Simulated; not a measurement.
# Spin valve Ir(100) / 4 Fe(100) / 4 Ir(100) / 4 Fe(100) / Ir(100) and its spacer series, part 2 of 3

How do magnetoresistance and coupling change with the spacer in Ir(100) / 4 Fe(100) / 4 Ir(100) / 4 Fe(100) / Ir(100)?

unnamed code; plane-wave DFT, PBE, PAW files, collinear spin; ballistic transport by layer matching (Landauer), zero bias; PAW set soft_1.

So far. Step 2 (Parallel, 4-layer spacer): The lead's potential steps by 18 meV from period to period, small in itself. The program estimates the junction's conductance to 7.9 % from the k-mesh, 0.4 % from the leads' distance from neutral and 22 % from their steps; more lead layers would test the latter.

In doubt: warnings of the run leave room for a lower electronic state (step 7), so energies may not be the lowest and differences between runs may mislead.

## (3) Antiparallel, 4-layer spacer, alignment antiparallel

The second film's moments are reversed.

Contents of input.yaml:

```yaml
crystal:
  lattice:
    - [2.7148657757, 0.0, 0.0]
    - [0.0, 2.7148657757, 0.0]
    - [0.0, 0.0, 35.8189972116]
  atoms:
    - { symbol: Ir, position: [0.0, 0.0, 0.0267972326] }
    - { symbol: Ir, position: [0.5, 0.5, 0.0803916978] }
    - { symbol: Ir, position: [0.0, 0.0, 0.133986163] }
    - { symbol: Ir, position: [0.5, 0.5, 0.1875806282] }
    - { symbol: Fe, position: [0.0, 0.0, 0.2366820119], spin: 3.0 }
    - { symbol: Fe, position: [0.5, 0.5, 0.2812903141], spin: 3.0 }
    - { symbol: Fe, position: [0.0, 0.0, 0.3258986163], spin: 3.0 }
    - { symbol: Fe, position: [0.5, 0.5, 0.3705069185], spin: 3.0 }
    - { symbol: Ir, position: [0.0, 0.0, 0.4196083022] }
    - { symbol: Ir, position: [0.5, 0.5, 0.4732027674] }
    - { symbol: Ir, position: [0.0, 0.0, 0.5267972326] }
    - { symbol: Ir, position: [0.5, 0.5, 0.5803916978] }
    - { symbol: Fe, position: [0.0, 0.0, 0.6294930815], spin: -3.0 }
    - { symbol: Fe, position: [0.5, 0.5, 0.6741013837], spin: -3.0 }
    - { symbol: Fe, position: [0.0, 0.0, 0.7187096859], spin: -3.0 }
    - { symbol: Fe, position: [0.5, 0.5, 0.7633179881], spin: -3.0 }
    - { symbol: Ir, position: [0.0, 0.0, 0.8124193718] }
    - { symbol: Ir, position: [0.5, 0.5, 0.866013837] }
    - { symbol: Ir, position: [0.0, 0.0, 0.9196083022] }
    - { symbol: Ir, position: [0.5, 0.5, 0.9732027674] }
magnetization:
  spin_polarized: true
kpoints:
  mp_grid: { grid: [15, 15, 1] }
hamiltonian:
  xc: pbe
  pseudopotentials: { kind: paw, paw: { folder: soft_1 } }
scf:
  occupations: { method: fermi_dirac, width: 0.05 }
output:
  transmission:
    leads: [[0, 1]]
    kmesh: [24, 24]
    e_range: [-0.27, 0.27]
    de: 0.036
  write_potential: true
  write_density: true
  volumetric_format: npy
  elf: true
```

The run is started by

```bash
$ dft run input.yaml --threads 8 --pin off --max-ram 15360MiB --backend cpu --events-out ev --progress --plain --runs-dir out
```

Numbers of over 12 decimals in the logs are rounded to 6 here.

Output:

```text
[...]
Crystal: 20 atoms, lattice volume = 264.004 Å³
Basis set: ecut = 420 eV, 5259 PW (Γ)
Bands: 214, of which v1, the nominal top of the filled ones, is band 166 counted from 1 (165 counted from 0)
Symmetry: 8 space group operations
[...]
k-points: 36 of 225
[...]
Starting moments: Σ|m| = 24 μB on 8 of 20 sites
Starting magnetic order: antiferromagnet; an inversion exchanges its spin sublattices: spin-degenerate at every k-point
[...]
SCF iter   1: F=—  HF=-179084.825083 eV  |F-HF|=—  |Δ(HF+E_count)|=         —  Δρ=4.19e-2 (↑4.19e-2 ↓4.19e-2)  dr2=1.56e2  dr2_m=1.33e0  M=0.000 μB ∫|m|=20.049 μB  β_m=0.30  ethr=3.10e-3  ⟨swp⟩=4.7  Hψ=47277  notcnv=0  defer=583
[...]
SCF iter  19: F=-179085.712599 eV  HF=-179085.712599 eV  |F-HF|=4.95e-8  |Δ(HF+E_count)|=   1.54e-9  Δρ=7.52e-7 (↑7.52e-7 ↓7.51e-7)  dr2=5.00e-8  dr2_m=2.06e-10  M=-0.000 μB ∫|m|=21.254 μB  ethr=3.00e-11  ⟨swp⟩=8.0  Hψ=53063  notcnv=0
SCF 1 converged in 19 iterations: F = -179085.712599 eV  dr2 = 5.00e-8
[...]
transmission: 1153 of 11466 steps passed
transmission: 2303 of 11466 steps passed
[...]
transmission: 11466 of 11466 steps passed
SCF converged after 19 iterations
Magnetization: -0.0000 μB (166.0000 up, 166.0000 down)
Absolute magnetization: 21.2676 μB (∫|ρ↑−ρ↓|, with the PAW one-centre terms)
[...]
Per-site moments (μB) at R_I (Å): [(0.014089, 1.119882), (0.0090523, 1.119882), (-0.083206, 1.119882), (0.085134, 1.073966), (2.379518, 1.030284), (2.533146, 1.030284), (2.538891, 1.030284), (2.398365, 1.030284), (0.067195, 1.073966), (-0.077116, 1.119882), (0.077116, 1.119882), (-0.067195, 1.073966), (-2.398365, 1.030284), (-2.538891, 1.030284), (-2.533146, 1.030284), (-2.379518, 1.030284), (-0.085134, 1.073966), (0.083206, 1.119882), (-0.00905231, 1.119882), (-0.014089, 1.119882)]
Free energy (F): -179085.712599 eV
[...]
Internal energy: -179085.564187 eV  (E = F + TS)
E sigma→0 (E₀):  -179085.638393 eV
Entropy (-TS):   -0.148411 eV (-7.421 meV/atom)
Fermi energy:    22.900900 eV
[...]
--- Band table (eV; the first three rows and the last of 72) ---
  k-point 0 ↑: bands = [... 162 lower, 22.4415, 22.4937, 22.4937, 22.5833, 22.6125, 22.7691, 22.7691, 22.9469, ... 44 higher]
  k-point 1 ↑: bands = [... 162 lower, 22.3926, 22.5003, 22.5674, 22.6268, 22.6537, 22.6826, 22.7102, 22.8523, ... 44 higher]
  k-point 2 ↑: bands = [... 162 lower, 22.2753, 22.3427, 22.4192, 22.5043, 22.6311, 22.7086, 22.7391, 22.7447, ... 44 higher]
  k-point 35 ↓: bands = [... 162 lower, 24.2872, 24.2927, 24.3117, 24.3381, 24.3500, 24.3633, 24.4508, 24.4560, ... 44 higher]
--- Transmission ---
  basis      : 69 plane waves across, 63 finite elements along
  points     : 91, standing for a mesh of 24 x 24
[...]
filled         : 7.5 meV over the level at which it is neutral
    channels       : 2.048611e0 up, 2.055556e0 down
[...]
slowest decay  : 0.0202 /Å at (0.4583, 0.2917)
  junction   : crystal 0 to crystal 0, 0.70 to 34.60 Å
    transmission   : 2.671751e-1 up, 2.656271e-1 down
[...]
resistance     : 3.0616e-3 Ω µm² beyond half of each lead's own
```

It took 5.1 min on 8 threads of Intel Xeon at 2.70GHz, shared host; peak memory 4.3 GiB.

This step gave:

```
free energy                                                                : -179085.7126 eV
energy at zero smearing                                                    : -179085.6384 eV
Fermi energy                                                               : 22.90 eV
absolute magnetization                                                     : 21.27 μB
step of the lead's potential                                               : 15.6 meV
estimated errors of the lead's conductance                                 : 0, 7.6, 0.1 % (band edges, k-mesh, distance from neutral)
lead conductance per cell                                                  : 2.026 G₀
conductance of the junction                                                : 2.83e14 S/m²
junction conductance per cell                                              : 0.2694 G₀
estimated errors of the junction's conductance                             : 0.9, 0.1, 12.6, 55.2, 0.1 % (energy step, band edges, k-mesh, leads' steps, distance from neutral)
area resistance that the stack adds (contact term taken off, spin by spin) : 3.062 fΩ m²
```

Per spin. Transmission, zone mean against energy, zero at the Fermi level:

| energy (eV) | T up | T down |
| --- | --- | --- |
| -0.270 | 0.292 | 0.292 |
| -0.234 | 0.249 | 0.248 |
| -0.198 | 0.277 | 0.277 |
| -0.162 | 0.300 | 0.299 |
| -0.126 | 0.309 | 0.308 |
| -0.090 | 0.271 | 0.271 |
| -0.054 | 0.272 | 0.272 |
| -0.018 | 0.254 | 0.254 |
| 0.018 | 0.267 | 0.266 |
| 0.054 | 0.285 | 0.286 |
| 0.090 | 0.273 | 0.273 |
| 0.126 | 0.286 | 0.286 |
| 0.162 | 0.299 | 0.299 |
| 0.198 | 0.309 | 0.309 |
| 0.234 | 0.318 | 0.318 |
| 0.270 | 0.329 | 0.329 |

Transmission over k1 and k2. At -0.0180 eV from the Fermi level (the log's summary may quote the solved energy on the other side of it), spin up.

Values, 12 rows by 16 columns, each cell a mean:
```
0.85 0.67 0.03 0.04 0.04 0.03 0.07 0.03 0.02 0.03 0.06 0.04 0.03 0.05 0.21 0.71
0.08 0.03 0.05 0.05 0.08 0.10 0.25 0.49 0.19 0.44 0.16 0.09 0.06 0.05 0.04 0.05
0.00 0.04 0.07 0.21 0.67 0.60 0.43 0.75 0.27 0.83 0.32 0.63 0.55 0.12 0.08 0.02
0.00 0.04 0.11 0.31 0.77 0.53 0.21 0.16 0.07 0.17 0.29 0.62 0.68 0.17 0.12 0.02
0.02 0.06 0.29 0.51 0.39 0.19 0.07 0.49 0.53 0.29 0.10 0.22 0.52 0.39 0.22 0.06
0.04 0.02 0.27 0.43 0.20 0.10 0.49 0.70 0.37 0.75 0.26 0.08 0.34 0.37 0.17 0.03
0.03 0.03 0.44 0.79 0.51 0.16 0.37 0.73 0.68 0.58 0.28 0.17 0.75 0.66 0.28 0.03
0.02 0.05 0.17 0.22 0.45 0.29 0.12 0.29 0.17 0.20 0.16 0.36 0.41 0.14 0.17 0.05
0.00 0.06 0.08 0.41 0.76 0.75 0.28 0.38 0.12 0.47 0.35 0.76 0.70 0.23 0.09 0.03
0.07 0.04 0.06 0.00 0.32 0.22 0.37 0.73 0.28 0.71 0.19 0.27 0.22 0.00 0.07 0.05
0.17 0.35 0.02 0.06 0.08 0.11 0.17 0.22 0.09 0.21 0.14 0.11 0.07 0.06 0.14 0.28
1.50 0.66 0.06 0.04 0.01 0.00 0.04 0.04 0.03 0.02 0.04 0.00 0.01 0.09 0.13 0.98
```
Columns: k1 (b1) from -0.5 to 0.458; rows upwards: k2 (b2) from -0.5 to 0.458.

Transmission over k1 and k2. At -0.0180 eV from the Fermi level (the log's summary may quote the solved energy on the other side of it), spin down.

Ten even steps from '_' (0.00) to '@' (1.70):
```
%%**::______________________________________::**
..::==______________________________________==::
________________......::__::......______________
____________________::--__--::__________________
____________----....++++__++++....----__________
__________--======__==::__::==__======--________
__________--====--....______....--====--________
______..__..==--....__..__..__....--==..__..____
______..__..__....____--__--____....__..__..____
______..::++==..______======______..==++::..____
______::--++::__..--==++::++==--..__::++--::____
____________________==::__::==__________________
______::--++::__..--==++::++==--..__::++--::____
______..::++==..______======______..==++::..____
______..__..__....____--__--____....__..__..____
______..__..==--....__..__..__....--==..__..____
__________--====--....______....--====--________
__________--======__==::__::==__======--________
____________----....++++__++++....----__________
____________________::--__--::__________________
________________......::__::......______________
..::==______________________________________==::
%%**::______________________________________::**
@@%%..______________________________________..%%
```
Columns: k1 (b1) from -0.5 to 0.458; rows upwards: k2 (b2) from -0.5 to 0.458.

Spin density in the ca plane at fractional y = 0.000, with atoms of Ir and Fe within 0.2 Å of it.

Values in e/Å³, 5 rows by 16 columns, each cell a mean:
```
 0.0  0.0  0.0  0.0  0.0  0.0  0.0  0.0 -0.9 -1.1  0.0 -0.5 -1.6  0.0  0.0  0.0
 0.0  0.0  0.0  0.0  0.0  0.0  0.0  0.0 -0.1 -0.1  0.0  0.0 -0.1  0.0  0.0  0.0
 0.0  0.0  0.0  0.0  0.0  0.0  0.0  0.0  0.0  0.0  0.0  0.0  0.0  0.0  0.0  0.0
 0.0  0.0  0.0  0.0  0.0  0.0  0.0  0.0 -0.2 -0.2  0.0 -0.1 -0.4  0.0  0.0  0.0
 0.0  0.0  0.0  0.0  0.0  0.0  0.0  0.0 -1.4 -1.8  0.0 -0.8 -2.5  0.0  0.0  0.0
```
Columns run along c (16.0 Å, from fractional 0.38 to 0.83 of the cell), rows up along a (2.7 Å). Atoms in or near the plane, at fractional coordinates: Ir at (0.42, 0.00), Ir at (0.53, 0.00), Fe at (0.63, 0.00), Fe at (0.72, 0.00), Ir at (0.81, 0.00).

Valence density in the ca plane at fractional y = 0.000, with atoms of Ir and Fe within 0.2 Å of it. It is the smooth field of the valence electrons, not physical close to the nuclei.

Values in e/Å³, 5 rows by 16 columns, each cell a mean:
```
 1  0  7  5  0  4  7  0  1  6  1  0  3  6  0  0
 0  0  1  0  0  0  1  0  0  1  0  0  1  1  0  0
 0  0  0  0  0  0  0  0  0  1  0  0  0  0  0  0
 0  0  2  1  0  1  2  0  1  3  1  0  1  2  0  0
 1  0 11  7  0  7 12  0  2  8  1  0  3  7  1  0
```
Columns run along c (16.0 Å, from fractional 0.55 to 1.00 of the cell), rows up along a (2.7 Å). Atoms in or near the plane, at fractional coordinates: Fe at (0.63, 0.00), Fe at (0.72, 0.00), Ir at (0.81, 0.00), Ir at (0.92, 0.00).

ELF in the ca plane at fractional y = 0.000, with atoms of Ir and Fe within 0.2 Å of it. It is the smooth field of the valence electrons, not physical close to the nuclei.

Ten even steps from '0' (0.13) to '9' (0.85), each cell a mean:
```
11000278301310487201223555531001245554210001
21121123112320132112222355322111224542111210
22232000123232100132222222122222212321222221
22333211342233312342123322222222222222223332
22332100233233100232122222122222212222222332
22221011112321111122222344212212223432222220
11110156202310365201222555521101245553111100
10000399401310598301223644631001255455210001
```
Columns run along c (16.0 Å, from fractional 0.17 to 0.62 of the cell), rows up along a (2.7 Å). Atoms in or near the plane, at fractional coordinates: Fe at (0.24, 0.00), Fe at (0.33, 0.00), Ir at (0.42, 0.00), Ir at (0.53, 0.00).

The conductance of the junction is 2.8e14 S/m², 48 % under the 5.4e14 S/m² of the last finished run. The estimate from the leads' steps, 55 %, is larger still.

## (4) Magnetoresistance, 4-layer spacer

This step: plane-wave DFT, PBE, PAW files, collinear spin; ballistic transport by layer matching (Landauer), zero bias; (parallel - antiparallel) / antiparallel conductance; PAW set soft_1.

This step gave:

| Quantity | Value |
| --- | --- |
| parallel | 5.44e14 |
| antiparallel | 2.83e14 |
| magnetoresistance | 92.26 % |

Parallel films pass 0.544 and antiparallel ones 0.283×10¹⁵ S/m², a magnetoresistance of 92 %: one spin passes both films easily only when they are parallel.

## (5) Coupling energy, 4-layer spacer

This step: plane-wave DFT, PBE, PAW files, collinear spin; ballistic transport by layer matching (Landauer), zero bias; (E parallel - E antiparallel) / 2A, printed in mJ/m^2; PAW set soft_1.

Numbers from this step:

```
E parallel less E antiparallel : 0.02888 eV
coupling of the two films      : 31.39 mJ/m²
```

The antiparallel state lies lower, by 29 meV per cell.

## (6) Parallel, 5-layer spacer, spacer layers 5

The spacer grows to 5 layers, parallel moments first.

This step: plane-wave DFT, PBE, PAW files, collinear spin; ballistic transport by layer matching (Landauer), zero bias; PAW set soft_1.

System of this step: Ir(100) / 4 Fe(100) / 5 Ir(100) / 4 Fe(100) / Ir(100). The cell holds 22 atoms: 14 Ir and 8 Fe. Cell: a = 2.715 Å, b = 2.715 Å, c = 39.658 Å, α = 90.0°, β = 90.0°, γ = 90.0°. It derives from Ir and Fe. Regions: lead, 9 atoms (9 Ir); films, 13 atoms (8 Fe and 5 Ir). The structure is stacked along c, and the current runs across the ab planes.

Contents of input.yaml:

```yaml
crystal:
  lattice:
    - [2.7148657757, 0.0, 0.0]
    - [0.0, 2.7148657757, 0.0]
    - [0.0, 0.0, 39.6583972116]
  atoms:
    - { symbol: Ir, position: [0.0, 0.0, 0.0242029448] }
    - { symbol: Ir, position: [0.5, 0.5, 0.0726088345] }
    - { symbol: Ir, position: [0.0, 0.0, 0.1210147242] }
    - { symbol: Ir, position: [0.5, 0.5, 0.1694206139] }
    - { symbol: Fe, position: [0.0, 0.0, 0.2137684052], spin: 3.0 }
    - { symbol: Fe, position: [0.5, 0.5, 0.2540580983], spin: 3.0 }
    - { symbol: Fe, position: [0.0, 0.0, 0.2943477914], spin: 3.0 }
    - { symbol: Fe, position: [0.5, 0.5, 0.3346374844], spin: 3.0 }
    - { symbol: Ir, position: [0.0, 0.0, 0.3789852758] }
    - { symbol: Ir, position: [0.5, 0.5, 0.4273911655] }
    - { symbol: Ir, position: [0.0, 0.0, 0.4757970552] }
    - { symbol: Ir, position: [0.5, 0.5, 0.5242029448] }
    - { symbol: Ir, position: [0.0, 0.0, 0.5726088345] }
    - { symbol: Fe, position: [0.5, 0.5, 0.6169566259], spin: 3.0 }
    - { symbol: Fe, position: [0.0, 0.0, 0.657246319], spin: 3.0 }
    - { symbol: Fe, position: [0.5, 0.5, 0.697536012], spin: 3.0 }
    - { symbol: Fe, position: [0.0, 0.0, 0.7378257051], spin: 3.0 }
    - { symbol: Ir, position: [0.5, 0.5, 0.7821734965] }
    - { symbol: Ir, position: [0.0, 0.0, 0.8305793861] }
    - { symbol: Ir, position: [0.5, 0.5, 0.8789852758] }
    - { symbol: Ir, position: [0.0, 0.0, 0.9273911655] }
    - { symbol: Ir, position: [0.5, 0.5, 0.9757970552] }
magnetization:
  spin_polarized: true
kpoints:
  mp_grid: { grid: [15, 15, 1] }
hamiltonian:
  xc: pbe
  pseudopotentials: { kind: paw, paw: { folder: soft_1 } }
scf:
  occupations: { method: fermi_dirac, width: 0.05 }
output:
  transmission:
    leads: [[0, 1]]
    kmesh: [24, 24]
    e_range: [-0.27, 0.27]
    de: 0.036
  write_potential: true
  write_density: true
  volumetric_format: npy
```

Output:

```text
[...]
Crystal: 22 atoms, lattice volume = 292.302 Å³
Basis set: ecut = 420 eV, 5825 PW (Γ)
Bands: 234, of which v1, the nominal top of the filled ones, is band 183 counted from 1 (182 counted from 0)
Symmetry: 16 space group operations
[...]
k-points: 36 of 225
[...]
Starting moments: Σ|m| = 24 μB on 8 of 22 sites
[...]
points     : 91, standing for a mesh of 24 x 24
[...]
filled         : 11.2 meV over the level at which it is neutral
    channels       : 2.048611e0 up, 2.055556e0 down
[...]
slowest decay  : 0.0204 /Å at (0.4583, 0.2917)
  junction   : crystal 0 to crystal 0, -0.70 to 37.04 Å
    transmission   : 6.430488e-1 up, 3.460638e-1 down
[...]
resistance     : 1.4213e-3 Ω µm² beyond half of each lead's own
[key lines of the parts left out:]
SCF converged after 20 iterations
Magnetization: 19.4581 μB (192.7291 up, 173.2709 down)
Free energy (F): -202959.370014 eV
Fermi energy:    23.185814 eV
```

It took 5.1 min on 8 threads; peak memory 4.9 GiB.

This step gave:

| Item | Value |
| --- | --- |
| free energy | -202959.3700 eV |
| energy at zero smearing | -202959.2922 eV |
| Fermi energy | 23.19 eV |
| magnetization | 19.46 μB |
| absolute magnetization | 21.23 μB |
| step of the lead's potential | 7.3 meV |
| estimated errors of the lead's conductance | 0, 7.6, 0.2 % (band edges, k-mesh, distance from neutral) |
| lead conductance per cell | 2.027 G₀ |
| conductance of the junction | 5.17e14 S/m² |
| junction conductance per cell | 0.4919 G₀ |
| estimated errors of the junction's conductance | 0.3, 0.1, 9.4, 7.8, 0.5 % (energy step, band edges, k-mesh, leads' steps, distance from neutral) |
| area resistance that the stack adds (contact term taken off, spin by spin) | 1.421 fΩ m² |

Per spin. Transmission, zone mean against energy, zero at the Fermi level:

```csv
energy (eV),T up,T down
-0.270,0.636,0.328
-0.234,0.597,0.307
-0.198,0.624,0.325
-0.162,0.564,0.326
-0.126,0.559,0.339
-0.090,0.545,0.335
-0.054,0.582,0.346
-0.018,0.630,0.376
0.018,0.643,0.346
0.054,0.629,0.363
0.090,0.642,0.381
0.126,0.600,0.420
0.162,0.636,0.414
0.198,0.622,0.401
0.234,0.705,0.391
0.270,0.691,0.406
```

The conductance of the junction is 5.2e14 S/m², 1.8 times the 2.8e14 S/m² of the last finished run.

## (7) Antiparallel, 5-layer spacer, spacer layers 5, alignment antiparallel

The second film's moments are reversed.

input.yaml: that of step 6 with these lines changed.

```diff
@@ -19,6 +19,6 @@
     - { symbol: Ir, position: [0.0, 0.0, 0.5726088345] }
-    - { symbol: Fe, position: [0.5, 0.5, 0.6169566259], spin: 3.0 }
-    - { symbol: Fe, position: [0.0, 0.0, 0.657246319], spin: 3.0 }
-    - { symbol: Fe, position: [0.5, 0.5, 0.697536012], spin: 3.0 }
-    - { symbol: Fe, position: [0.0, 0.0, 0.7378257051], spin: 3.0 }
+    - { symbol: Fe, position: [0.5, 0.5, 0.6169566259], spin: -3.0 }
+    - { symbol: Fe, position: [0.0, 0.0, 0.657246319], spin: -3.0 }
+    - { symbol: Fe, position: [0.5, 0.5, 0.697536012], spin: -3.0 }
+    - { symbol: Fe, position: [0.0, 0.0, 0.7378257051], spin: -3.0 }
     - { symbol: Ir, position: [0.5, 0.5, 0.7821734965] }
```

Output:

```text
[...]
Crystal: 22 atoms, lattice volume = 292.302 Å³
Basis set: ecut = 420 eV, 5825 PW (Γ)
Bands: 234, of which v1, the nominal top of the filled ones, is band 183 counted from 1 (182 counted from 0)
Symmetry: 8 space group operations
[...]
k-points: 36 of 225
[...]
Starting moments: Σ|m| = 24 μB on 8 of 22 sites
[...]
points     : 91, standing for a mesh of 24 x 24
[...]
filled         : 8.3 meV over the level at which it is neutral
    channels       : 2.048611e0 up, 2.055556e0 down
[...]
slowest decay  : 0.0204 /Å at (0.4583, 0.2917)
  junction   : crystal 0 to crystal 0, -0.70 to 37.04 Å
    transmission   : 2.684414e-1 up, 2.685983e-1 down
[...]
resistance     : 2.9408e-3 Ω µm² beyond half of each lead's own
[key lines of the parts left out:]
SCF converged after 20 iterations
Magnetization: -0.0000 μB (183.0000 up, 183.0000 down)
Free energy (F): -202959.347033 eV
Fermi energy:    23.181651 eV
```

Elapsed: 6 min, on 8 threads; peak memory 5.1 GiB; 38 min of CPU time.

This step gave:

```yaml
free_energy: -202959.3470 eV
energy_at_zero_smearing: -202959.2631 eV
fermi_energy: 23.18 eV
absolute_magnetization: 21.18 μB
step_of_the_lead_s_potential: 4.5 meV
estimated_errors_of_the_lead_s_conductance: 0, 7.6, 0.1 % (band edges, k-mesh, distance from neutral)
lead_conductance_per_cell: 2.026 G₀
conductance_of_the_junction: 2.93e14 S/m²
junction_conductance_per_cell: 0.2789 G₀
estimated_errors_of_the_junction_s_conductance: 0.3, 0, 12.2, 7.1, 0.1 % (energy step, band edges, k-mesh, leads' steps, distance from neutral)
area_resistance_that_the_stack_adds_contact_term_taken_off_spin_by_spin: 2.941 fΩ m²
```

Per spin. Table of transmission, zone mean, T up = T down by energy, zero at the Fermi level:

| energy (eV) | transmission, zone mean, T up = T down |
| --- | --- |
| -0.270 | 0.301 |
| -0.234 | 0.294 |
| -0.198 | 0.335 |
| -0.162 | 0.299 |
| -0.126 | 0.302 |
| -0.090 | 0.294 |
| -0.054 | 0.294 |
| -0.018 | 0.267 |
| 0.018 | 0.268 |
| 0.054 | 0.301 |
| 0.090 | 0.299 |
| 0.126 | 0.307 |
| 0.162 | 0.310 |
| 0.198 | 0.302 |
| 0.234 | 0.310 |
| 0.270 | 0.330 |

The conductance of the junction is 2.9e14 S/m², 43 % under the 5.2e14 S/m² of the last finished run.

## (8) Magnetoresistance, 5-layer spacer

This step: plane-wave DFT, PBE, PAW files, collinear spin; ballistic transport by layer matching (Landauer), zero bias; (parallel - antiparallel) / antiparallel conductance; PAW set soft_1.

This step gave:

```yaml
parallel: 5.17e14
antiparallel: 2.93e14
magnetoresistance: 76.37 %
```

Parallel films pass 0.517 and antiparallel ones 0.293×10¹⁵ S/m², a magnetoresistance of 76 %: one spin passes both films easily only when they are parallel.

(Continued in part 3 of 3.)

[Logs are printed without paths, hosts, clocks, repeated set-up lines and the standing remarks that a program may print on its own settings, such as how far it seeks lower states.]

[Hosts, paths, dates, database ids (printed as entryN), source tags and the programs' standing remarks are cut or masked in the printed files.]
